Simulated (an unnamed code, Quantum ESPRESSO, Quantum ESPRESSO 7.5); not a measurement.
## Work function of Sc(0001), 4 layers, one monolayer of Al on top sites

Aim: the work function of each face of Sc(0001), 4 layers, one monolayer of Al on top sites, and how it moves with functional, pseudopotentials and boundary condition.

Calculated with Quantum ESPRESSO 7.5; plane-wave DFT, PBE, GBRV ultrasoft pseudopotentials (geometry and cross-check by the unnamed code with PAW datasets; geometry under PBE).

### Step 1. Starting point

The cell holds 5 atoms: 4 Sc and 1 Al. Cell: a = 3.310 Å, b = 3.310 Å, c = 26.914 Å, α = 90.0°, β = 90.0°, γ = 60.0°. It derives from Sc. Vacuum lies along c.

As a file:

```cif
data_structure
_symmetry_space_group_name_H-M 'P 1'
_symmetry_Int_Tables_number 1
_cell_length_a 3.3100
_cell_length_b 3.3100
_cell_length_c 26.9142
_cell_angle_alpha 90.000
_cell_angle_beta 90.000
_cell_angle_gamma 60.000
_cell_volume 255.37
loop_
_atom_site_label
_atom_site_type_symbol
_atom_site_fract_x
_atom_site_fract_y
_atom_site_fract_z
_atom_site_occupancy
Sc1 Sc 0.66667 0.66667 0.30839 1
Sc2 Sc 0.00000 0.00000 0.40641 1
Sc3 Sc 0.66667 0.66667 0.50442 1
Sc4 Sc 0.00000 0.00000 0.60244 1
Al5 Al 0.00000 0.00000 0.71056 1
```

### Step 2. Geometry from the unnamed code

The geometry comes first, from a plane-wave PAW code, so that the later runs on this slab share one structure.

Input file input.yaml:

```yaml
crystal:
  lattice:
    - [3.31, 0.0, 0.0]
    - [1.655, 2.8665440865, 0.0]
    - [0.0, 0.0, 26.91421]
  atoms:
    - { symbol: Sc, position: [0.6666666667, 0.6666666667, 0.3083872794] }
    - { symbol: Sc, position: [0.0, 0.0, 0.406405018] }
    - { symbol: Sc, position: [0.6666666667, 0.6666666667, 0.5044227566] }
    - { symbol: Sc, position: [0.0, 0.0, 0.6024404952] }
    - { symbol: Al, position: [0.0, 0.0, 0.7105618185] }
kpoints:
  mp_grid: { grid: [12, 12, 1] }
hamiltonian:
  xc: pbe
scf:
  occupations: { method: fermi_dirac, width: 0.1 }
  convergence: { dr2_threshold: 1.0e-08 }
efield:
  axis: 3
  dipole_correction: true
  ramp_position: 0.97
  ramp_width: 0.04
relax:
  f_tol: 0.01
  constraints: [{ sites: [0, 1] }]
output:
  write_potential: true
  write_density: true
  volumetric_format: npy
```

Run with:

```console
$ dft run input.yaml --threads 4 --pin off --max-ram 8192MiB --backend cpu --events-out ev --progress --plain --runs-dir out
```

Numbers of over 12 decimals in the logs are rounded to 6 here.

Log:

```text
Engine: dft, aarch64-unknown-linux-gnu
Pseudopotentials: kind: paw
Pseudopotential: Sc, paw, valence charge 11, recommended cutoff 420 eV (normal), Sc.paw
Pseudopotential: Al, paw, valence charge 3, recommended cutoff 420 eV (normal), Al.paw
Functional definition: PBE
  parameter kappa = 0.804
  parameter beta = 0.066725
  exchange = pbe_x(kappa = kappa, mu = beta*pi^2/3)
  correlation = pbe_c(beta = beta)
Crystal: 5 atoms, lattice volume = 255.369 Å³
Basis set: ecut = 420 eV, 5069 PW (Γ), exchange–correlation on 48×48×360 points (8 copies of the dense FFT grid, shifted against one another)
Bands: 29, of which v1, the nominal top of the filled ones, is band 24 counted from 1 (23 counted from 0)
Symmetry: 6 space group operations
Space group: P3m1 (ITA 156), of the structure as read, at distance tolerance 6.3e-5 Å
k-points: 19 of 144 (time reversal used)
Non-local potential: Sc, projectors of the file, l = 0: 3, l = 1: 2, l = 2: 3, l = 3: 1
Non-local potential: Al, projectors of the file, l = 0: 2, l = 1: 2, l = 2: 1
PAW form: soft (Blöchl's): semilocal exchange-correlation on the pseudo side does not see the compensation charge
PAW one-centre angular grid: Sc, 590 points (default); XC on 64 Gauss nodes
PAW one-centre angular grid: Al, 110 points (default); XC on 64 Gauss nodes
Initial density: superposition of atomic densities (neutral atoms: chi_scale 0, normalization atom), corrected by the library's trained network
Initial wavefunctions: pseudopotential atomic-orbital guess
Functional: x = pbe(κ = 0.804, μ = 0.219515), c = pbe(β = 0.066725)
SCF iter   1: F=—  HF=-9078.912193 eV  |F-HF|=—  |Δ(HF+E_count)|=         —  Δρ=2.54e-3  dr2=4.47e-1  ethr=1.77e-3  p=-0.050 e·Å  D=-3.55e-2 V/Å  ΔV_dip=0.95 eV  dr2_dipole=2.67e-1  V_vac-E_F(+/−)=4.49/3.53 eV  ⟨swp⟩=7.5  Hψ=5641  notcnv=0
efield: sawtooth ramp at fractional position 0.9700 (set: `efield.ramp_position`, or a place that a band, a saddle search or an elastic batch's reference lends), width 0.0400; the density the first Hamiltonian is built on has a dipole p = -0.050 e·Å; the dipole correction subtracts the counter field D = -3.55e-2 V/Å, which shifts the + side's vacuum level by +0.95 eV against the − side's; the planar-averaged density in the ramp window peaks in size at 7.4e-5 e/Å³
automatic band count: the SCF goes on with 34 bands, as 29 were too few: the levels above may hold too much charge
preconditioner: auto → LDOS  [metal: Δε(μ)=0.003 eV  Ē_g=2.827 eV  σ=0.100 eV  W_gap=0.01  n_scr=16 (ndim 8)  ℏωp=9.0 eV  f_vac=0.437  D(μ)=9.54/eV (n_scr^D=88)  β→1.0]
SCF iter   2: F=—  HF=-9078.910368 eV  |F-HF|=—  |Δ(HF+E_count)|=   1.83e-3  Δρ=1.00e-3  dr2=1.13e-2  ethr=9.51e-4  p=-0.052 e·Å  D=-3.70e-2 V/Å  ΔV_dip=1.00 eV  dr2_dipole=5.32e-3  V_vac-E_F(+/−)=4.59/3.59 eV  ⟨swp⟩=1.0  Hψ=798  notcnv=0
SCF iter   3: F=—  HF=-9078.910354 eV  |F-HF|=—  |Δ(HF+E_count)|=   1.46e-5  Δρ=3.20e-4  dr2=7.14e-4  ethr=2.40e-5  p=-0.050 e·Å  D=-3.54e-2 V/Å  ΔV_dip=0.95 eV  dr2_dipole=1.33e-5  V_vac-E_F(+/−)=4.57/3.61 eV  ⟨swp⟩=1.7  Hψ=672  notcnv=0
SCF iter   4: F=—  HF=-9078.910372 eV  |F-HF|=—  |Δ(HF+E_count)|=   1.85e-5  Δρ=1.62e-4  dr2=1.52e-4  ethr=1.52e-6  p=-0.049 e·Å  D=-3.44e-2 V/Å  ΔV_dip=0.93 eV  dr2_dipole=2.52e-6  V_vac-E_F(+/−)=4.56/3.63 eV  ⟨swp⟩=2.1  Hψ=1027  notcnv=0
SCF iter   5: F=—  HF=-9078.910367 eV  |F-HF|=—  |Δ(HF+E_count)|=   4.71e-6  Δρ=4.88e-5  dr2=1.65e-5  ethr=3.23e-7  p=-0.048 e·Å  D=-3.42e-2 V/Å  ΔV_dip=0.92 eV  dr2_dipole=1.78e-6  V_vac-E_F(+/−)=4.56/3.64 eV  ⟨swp⟩=2.0  Hψ=1020  notcnv=0
SCF iter   6: F=—  HF=-9078.910366 eV  |F-HF|=—  |Δ(HF+E_count)|=   1.69e-6  Δρ=1.45e-5  dr2=1.44e-6  ethr=3.52e-8  p=-0.048 e·Å  D=-3.40e-2 V/Å  ΔV_dip=0.92 eV  dr2_dipole=8.84e-9  V_vac-E_F(+/−)=4.56/3.64 eV  ⟨swp⟩=2.3  Hψ=1013  notcnv=0
SCF iter   7: F=—  HF=-9078.910285 eV  |F-HF|=—  |Δ(HF+E_count)|=   8.06e-5  Δρ=5.81e-6  dr2=3.86e-7  ethr=3.06e-9  p=-0.048 e·Å  D=-3.39e-2 V/Å  ΔV_dip=0.91 eV  dr2_dipole=7.47e-9  V_vac-E_F(+/−)=4.56/3.64 eV  ⟨swp⟩=2.1  Hψ=791  notcnv=0
SCF iter   8: F=—  HF=-9078.910285 eV  |F-HF|=—  |Δ(HF+E_count)|=   2.70e-8  Δρ=3.18e-6  dr2=8.95e-8  ethr=8.21e-10  p=-0.048 e·Å  D=-3.38e-2 V/Å  ΔV_dip=0.91 eV  dr2_dipole=2.08e-8  V_vac-E_F(+/−)=4.56/3.65 eV  ⟨swp⟩=2.1  Hψ=907  notcnv=0
SCF iter   9: F=-9078.910285 eV  HF=-9078.910285 eV  |F-HF|=3.03e-9  |Δ(HF+E_count)|=   7.60e-9  Δρ=9.18e-7  dr2=7.19e-9  ethr=2.13e-11  p=-0.048 e·Å  D=-3.38e-2 V/Å  ΔV_dip=0.91 eV  dr2_dipole=1.28e-9  V_vac-E_F(+/−)=4.56/3.65 eV  ⟨swp⟩=7.3  Hψ=3865  notcnv=0
SCF 1 converged in 9 iterations: F = -9078.910285 eV  dr2 = 7.19e-9
  greatest PAW one-centre occupation: 0.998 electrons in one spin orbital (limit 2), on the Sc atom at site 2 (counted from 0), in its partial waves of l = 0
relax step   1: F+E_penalty+E_count = -9078.91028513 eV  Δ(F+E_penalty+E_count) = +0.000e0 eV  max|allowed force component| = 3.891e-1 eV/Å  Δτ_max = 0.0000 Å  (9 SCF iters, accepted)
Bands: 34, of which v1, the nominal top of the filled ones, is band 24 counted from 1 (23 counted from 0)
Initial density: handed on by an earlier stage of this run
Initial wavefunctions: those handed on with the density
SCF iter   1: F=—  HF=-9078.994202 eV  |F-HF|=—  |Δ(HF+E_count)|=         —  Δρ=7.20e-3  dr2=2.01e0  ethr=3.10e-3  p=-0.048 e·Å  D=-3.38e-2 V/Å  ΔV_dip=0.91 eV  dr2_dipole=4.22e-2  V_vac-E_F(+/−)=4.62/3.71 eV  ⟨swp⟩=4.2  Hψ=1785  notcnv=0
efield: sawtooth ramp at fractional position 0.9700 (set: `efield.ramp_position`, or a place that a band, a saddle search or an elastic batch's reference lends), width 0.0400; the density the first Hamiltonian is built on has a dipole p = -0.048 e·Å; the dipole correction subtracts the counter field D = -3.38e-2 V/Å, which shifts the + side's vacuum level by +0.91 eV against the − side's; the planar-averaged density in the ramp window peaks in size at 6.0e-7 e/Å³
preconditioner: auto → LDOS  [metal: Δε(μ)=0.021 eV  Ē_g=2.837 eV  σ=0.100 eV  W_gap=0.05  n_scr=16 (ndim 8)  ℏωp=9.0 eV  f_vac=0.443  D(μ)=8.47/eV (n_scr^D=74)  β→1.0]
SCF iter   2: F=—  HF=-9078.929798 eV  |F-HF|=—  |Δ(HF+E_count)|=   6.44e-2  Δρ=2.36e-3  dr2=8.00e-2  ethr=3.10e-3  p=-0.048 e·Å  D=-3.42e-2 V/Å  ΔV_dip=0.92 eV  dr2_dipole=1.87e-2  V_vac-E_F(+/−)=4.56/3.64 eV  ⟨swp⟩=1.2  Hψ=802  notcnv=0
SCF iter   3: F=—  HF=-9078.929348 eV  |F-HF|=—  |Δ(HF+E_count)|=   4.50e-4  Δρ=8.90e-4  dr2=1.40e-2  ethr=1.70e-4  p=-0.047 e·Å  D=-3.32e-2 V/Å  ΔV_dip=0.89 eV  dr2_dipole=1.80e-3  V_vac-E_F(+/−)=4.54/3.65 eV  ⟨swp⟩=1.9  Hψ=717  notcnv=0
SCF iter   4: F=—  HF=-9078.928785 eV  |F-HF|=—  |Δ(HF+E_count)|=   5.63e-4  Δρ=3.43e-4  dr2=9.88e-4  ethr=2.99e-5  p=-0.047 e·Å  D=-3.36e-2 V/Å  ΔV_dip=0.90 eV  dr2_dipole=7.95e-7  V_vac-E_F(+/−)=4.55/3.64 eV  ⟨swp⟩=1.7  Hψ=728  notcnv=0
SCF iter   5: F=—  HF=-9078.928705 eV  |F-HF|=—  |Δ(HF+E_count)|=   7.97e-5  Δρ=8.30e-5  dr2=6.13e-5  ethr=2.10e-6  p=-0.047 e·Å  D=-3.36e-2 V/Å  ΔV_dip=0.90 eV  dr2_dipole=1.67e-5  V_vac-E_F(+/−)=4.55/3.64 eV  ⟨swp⟩=2.1  Hψ=832  notcnv=0
SCF iter   6: F=—  HF=-9078.928710 eV  |F-HF|=—  |Δ(HF+E_count)|=   4.36e-6  Δρ=4.31e-5  dr2=1.62e-5  ethr=1.30e-7  p=-0.047 e·Å  D=-3.35e-2 V/Å  ΔV_dip=0.90 eV  dr2_dipole=2.63e-6  V_vac-E_F(+/−)=4.55/3.65 eV  ⟨swp⟩=1.7  Hψ=698  notcnv=0
SCF iter   7: F=—  HF=-9078.928710 eV  |F-HF|=—  |Δ(HF+E_count)|=   2.17e-7  Δρ=1.34e-5  dr2=1.12e-6  ethr=3.44e-8  p=-0.047 e·Å  D=-3.35e-2 V/Å  ΔV_dip=0.90 eV  dr2_dipole=2.99e-8  V_vac-E_F(+/−)=4.55/3.65 eV  ⟨swp⟩=1.5  Hψ=674  notcnv=0
SCF iter   8: F=—  HF=-9078.928633 eV  |F-HF|=—  |Δ(HF+E_count)|=   7.71e-5  Δρ=3.81e-6  dr2=9.49e-8  ethr=2.39e-9  p=-0.047 e·Å  D=-3.35e-2 V/Å  ΔV_dip=0.90 eV  dr2_dipole=1.46e-9  V_vac-E_F(+/−)=4.55/3.65 eV  ⟨swp⟩=2.0  Hψ=954  notcnv=0
SCF iter   9: F=—  HF=-9078.928633 eV  |F-HF|=—  |Δ(HF+E_count)|=   2.37e-8  Δρ=1.23e-6  dr2=1.43e-8  ethr=2.13e-11  p=-0.047 e·Å  D=-3.34e-2 V/Å  ΔV_dip=0.90 eV  dr2_dipole=2.79e-9  V_vac-E_F(+/−)=4.55/3.65 eV  ⟨swp⟩=9.1  Hψ=3741  notcnv=0
SCF iter  10: F=-9078.928633 eV  HF=-9078.928633 eV  |F-HF|=2.16e-10  |Δ(HF+E_count)|=   4.61e-9  Δρ=3.42e-7  dr2=1.29e-9  ethr=2.13e-11  p=-0.047 e·Å  D=-3.34e-2 V/Å  ΔV_dip=0.90 eV  dr2_dipole=3.20e-11  V_vac-E_F(+/−)=4.55/3.65 eV  ⟨swp⟩=7.6  Hψ=3183  notcnv=0
SCF 2 converged in 10 iterations: F = -9078.928633 eV  dr2 = 1.29e-9
relax step   2: F+E_penalty+E_count = -9078.92863295 eV  Δ(F+E_penalty+E_count) = -1.835e-2 eV  max|allowed force component| = 1.253e-1 eV/Å  Δτ_max = 0.1925 Å  (10 SCF iters, accepted)
SCF iter   1: F=—  HF=-9078.936456 eV  |F-HF|=—  |Δ(HF+E_count)|=         —  Δρ=2.43e-3  dr2=3.20e-1  ethr=3.01e-3  p=-0.047 e·Å  D=-3.34e-2 V/Å  ΔV_dip=0.90 eV  dr2_dipole=6.17e-2  V_vac-E_F(+/−)=4.53/3.63 eV  ⟨swp⟩=2.6  Hψ=1210  notcnv=0
efield: sawtooth ramp at fractional position 0.9700 (set: `efield.ramp_position`, or a place that a band, a saddle search or an elastic batch's reference lends), width 0.0400; the density the first Hamiltonian is built on has a dipole p = -0.047 e·Å; the dipole correction subtracts the counter field D = -3.34e-2 V/Å, which shifts the + side's vacuum level by +0.90 eV against the − side's; the planar-averaged density in the ramp window peaks in size at 5.9e-7 e/Å³
preconditioner: auto → LDOS  [metal: Δε(μ)=0.035 eV  Ē_g=2.850 eV  σ=0.100 eV  W_gap=0.09  n_scr=16 (ndim 8)  ℏωp=9.0 eV  f_vac=0.441  D(μ)=9.85/eV (n_scr^D=100)  β→1.0]
SCF iter   2: F=—  HF=-9078.931318 eV  |F-HF|=—  |Δ(HF+E_count)|=   5.14e-3  Δρ=5.72e-4  dr2=2.27e-3  ethr=6.81e-4  p=-0.047 e·Å  D=-3.32e-2 V/Å  ΔV_dip=0.89 eV  dr2_dipole=2.33e-5  V_vac-E_F(+/−)=4.54/3.65 eV  ⟨swp⟩=1.0  Hψ=798  notcnv=0
SCF iter   3: F=—  HF=-9078.931517 eV  |F-HF|=—  |Δ(HF+E_count)|=   1.99e-4  Δρ=3.10e-4  dr2=9.80e-4  ethr=4.83e-6  p=-0.047 e·Å  D=-3.34e-2 V/Å  ΔV_dip=0.90 eV  dr2_dipole=3.79e-6  V_vac-E_F(+/−)=4.55/3.65 eV  ⟨swp⟩=2.1  Hψ=873  notcnv=0
SCF iter   4: F=—  HF=-9078.931421 eV  |F-HF|=—  |Δ(HF+E_count)|=   9.58e-5  Δρ=1.09e-4  dr2=7.85e-5  ethr=2.09e-6  p=-0.047 e·Å  D=-3.34e-2 V/Å  ΔV_dip=0.90 eV  dr2_dipole=1.34e-6  V_vac-E_F(+/−)=4.55/3.65 eV  ⟨swp⟩=2.0  Hψ=845  notcnv=0
SCF iter   5: F=—  HF=-9078.931394 eV  |F-HF|=—  |Δ(HF+E_count)|=   2.68e-5  Δρ=3.53e-5  dr2=7.54e-6  ethr=1.67e-7  p=-0.047 e·Å  D=-3.34e-2 V/Å  ΔV_dip=0.90 eV  dr2_dipole=3.40e-7  V_vac-E_F(+/−)=4.55/3.65 eV  ⟨swp⟩=2.0  Hψ=875  notcnv=0
SCF iter   6: F=—  HF=-9078.931317 eV  |F-HF|=—  |Δ(HF+E_count)|=   7.75e-5  Δρ=1.15e-5  dr2=1.04e-6  ethr=1.60e-8  p=-0.047 e·Å  D=-3.34e-2 V/Å  ΔV_dip=0.90 eV  dr2_dipole=1.02e-7  V_vac-E_F(+/−)=4.55/3.65 eV  ⟨swp⟩=2.5  Hψ=903  notcnv=0
SCF iter   7: F=—  HF=-9078.931317 eV  |F-HF|=—  |Δ(HF+E_count)|=   6.85e-8  Δρ=4.08e-6  dr2=1.04e-7  ethr=2.21e-9  p=-0.047 e·Å  D=-3.34e-2 V/Å  ΔV_dip=0.90 eV  dr2_dipole=1.28e-8  V_vac-E_F(+/−)=4.55/3.65 eV  ⟨swp⟩=1.5  Hψ=799  notcnv=0
SCF iter   8: F=-9078.931317 eV  HF=-9078.931317 eV  |F-HF|=5.34e-9  |Δ(HF+E_count)|=   2.80e-8  Δρ=1.07e-6  dr2=5.07e-9  ethr=2.13e-11  p=-0.047 e·Å  D=-3.34e-2 V/Å  ΔV_dip=0.90 eV  dr2_dipole=7.31e-11  V_vac-E_F(+/−)=4.55/3.65 eV  ⟨swp⟩=7.1  Hψ=4084  notcnv=0
SCF 3 converged in 8 iterations: F = -9078.931317 eV  dr2 = 5.07e-9
relax step   3: F+E_penalty+E_count = -9078.93131709 eV  Δ(F+E_penalty+E_count) = -2.684e-3 eV  max|allowed force component| = 6.963e-3 eV/Å  Δτ_max = 0.0454 Å  (8 SCF iters, accepted)
NSCF: frozen V_eff on 19 k-points
the band table was solved once a step of the walk had ended and its energy, with any forces and stress, was formed, with the checks that follow a solve (2925 applications of the Hamiltonian). They found nothing against the state; the energy, forces and stress were not computed again (output.eigenvalues in the input reference)
WARN: The output density's exchange-correlation potential varies sharply where the density is thin. Do not read a vacuum level from v_tot or v_xc, or from such a field of the output density. On a cell that repeats whose density bears no net charge and no dipole along the vacuum's axis use v_es (v_loc + v_h of the components); under efield.dipole_correction with no amplitude use v_es + v_field, which holds any externa [...]
SCF converged after 8 iterations
Free energy (F): -9078.931317 eV
Harris-Foulkes:  -9078.931317 eV  (|F-HF|=5.34e-9)
Internal energy: -9078.622405 eV  (E = F + TS)
E sigma→0 (E₀):  -9078.776861 eV
Entropy (-TS):   -0.308912 eV (-61.782 meV/atom)
Fermi energy:    1.980832 eV
Dipole field:    D = -0.033402 V/Å  (p = -0.047139 e·Å, saw-weighted, corrected)
Work function:   Φ+ = 4.5465 eV   Φ− = 3.6475 eV
Levels:          The Fermi level and band energies are counted from a zero that moves with the ramp; work functions are not
--- Per-component energies (eV) ---
  E_band       = -1001.613885
  E_kinetic    = 1056.059972
  E_local      = -35190.418161  (includes V_loc(G=0)·N_el)
  E_nonlocal   = 344.547539
  E_hartree    = 16897.279852
  E_xc         = -451.335470
  E_vxc        = -537.843325  (∫ρ·V_xc dr)
  E_paw        = -4288.977514  (= ΣΔE_a)
  E_vpaw       = -467.666795  (= ΣTr[D̂ρ^β])
  E_aug_tail   = 0.000040  (compensation charges beyond the density's cutoff)
  E_efield     = 0.000787  (sawtooth field / dipole correction)
  E_vefield    = -0.846380  (∫n·V_field dr)
  E_ewald      = 12554.220548
  E_smearing   = -0.308912  (= −TS)
  E_closure    = 0.000000  (closes the sum)
  Σ components = -9078.931317   (vs F -9078.931317, Δ=0.00e0)
--- Forces (eV/Å), atoms counted from 1 ---
  atom   1  Sc     0.00000000     0.00000000     0.24025656
  atom   2  Sc    -0.00000000    -0.00000000    -0.24163497
  atom   3  Sc     0.00000000     0.00000000     0.00696288
  atom   4  Sc    -0.00000000    -0.00000000    -0.00616090
  atom   5  Al     0.00000000     0.00000000     0.00059572
  max |Σ_I F_I| component: 1.93e-5 eV/Å
--- Band table (eV; the first three rows and the last of 19) ---
  k-point 0: bands = [... 20 lower, -0.0442, 1.0972, 2.0739, 2.5692, 3.0603, 3.3509, 3.3509, 3.5311, ... 6 higher]
  k-point 1: bands = [... 20 lower, 0.0867, 1.1812, 2.0859, 2.4880, 3.0084, 3.2146, 3.3536, 3.4448, ... 6 higher]
  k-point 2: bands = [... 20 lower, 0.4494, 1.4055, 2.0424, 2.3309, 2.8592, 2.9231, 3.0385, 3.2873, ... 6 higher]
  k-point 18: bands = [... 20 lower, 1.4515, 1.4995, 1.5245, 1.5641, 1.9511, 1.9820, 2.4480, 2.4709, ... 6 higher]
--- Relaxed structure (3 steps of the walk, 3 accepted, 0 SCFs on fresh bases) ---
  F+E_penalty+E_count = -9078.93131709 eV   max|allowed force component| = 6.963e-3 eV/Å
  atoms:
    - { symbol: Sc, position: [0.666667, 0.666667, 0.3083872794] }
    - { symbol: Sc, position: [0, 0, 0.406405] }
    - { symbol: Sc, position: [0.666667, 0.666667, 0.503209] }
    - { symbol: Sc, position: [0, 0, 0.596975] }
    - { symbol: Al, position: [0, 0, 0.707342] }
```

Wall time 9.4 s (4 threads of Arm Neoverse V2, shared host); peak memory 0.58 GiB; 36 s of CPU time.

Relaxation path:

```csv
step,energy less that of the first step (eV),largest force component (eV/Å)
1,0.0000,0.3891
2,-0.0183,0.1253
3,-0.0210,0.0070
```

The atoms that moved most (Å):

```csv
atom,dx,dy,dz,length
Sc4,0.000,0.000,-0.147,0.147
Al5,0.000,0.000,-0.087,0.087
Sc3,0.000,0.000,-0.033,0.033
```

The relaxation lowers the energy by 4 meV an atom. Held were the atoms numbered 1 and 2; the forces quoted are those on the free ones.

This step gave:

- free energy: -9078.9313 eV
- energy at zero smearing: -9078.7769 eV
- smearing term TS: 0.3089 eV
- Fermi energy: 1.981 eV
- symmetry operations: 6
- work function of the upper face: 4.546 eV
- work function of the lower face: 3.648 eV
- dipole along the normal: -0.04714 e·Å

(Continued in part 2 of 6.)

[Logs are printed without paths, hosts, clocks, repeated set-up lines and the standing remarks that a program may print on its own settings, such as how far it seeks lower states.]

[Hosts, paths, dates, database ids (printed as entryN), source tags and the programs' standing remarks are cut or masked in the printed files.]

[Maps of the electrostatic potential energy from the unnamed code leave out the sawtooth potential of an applied field or a dipole correction, so their vacuum need not be flat; planar profiles and work functions include it.]
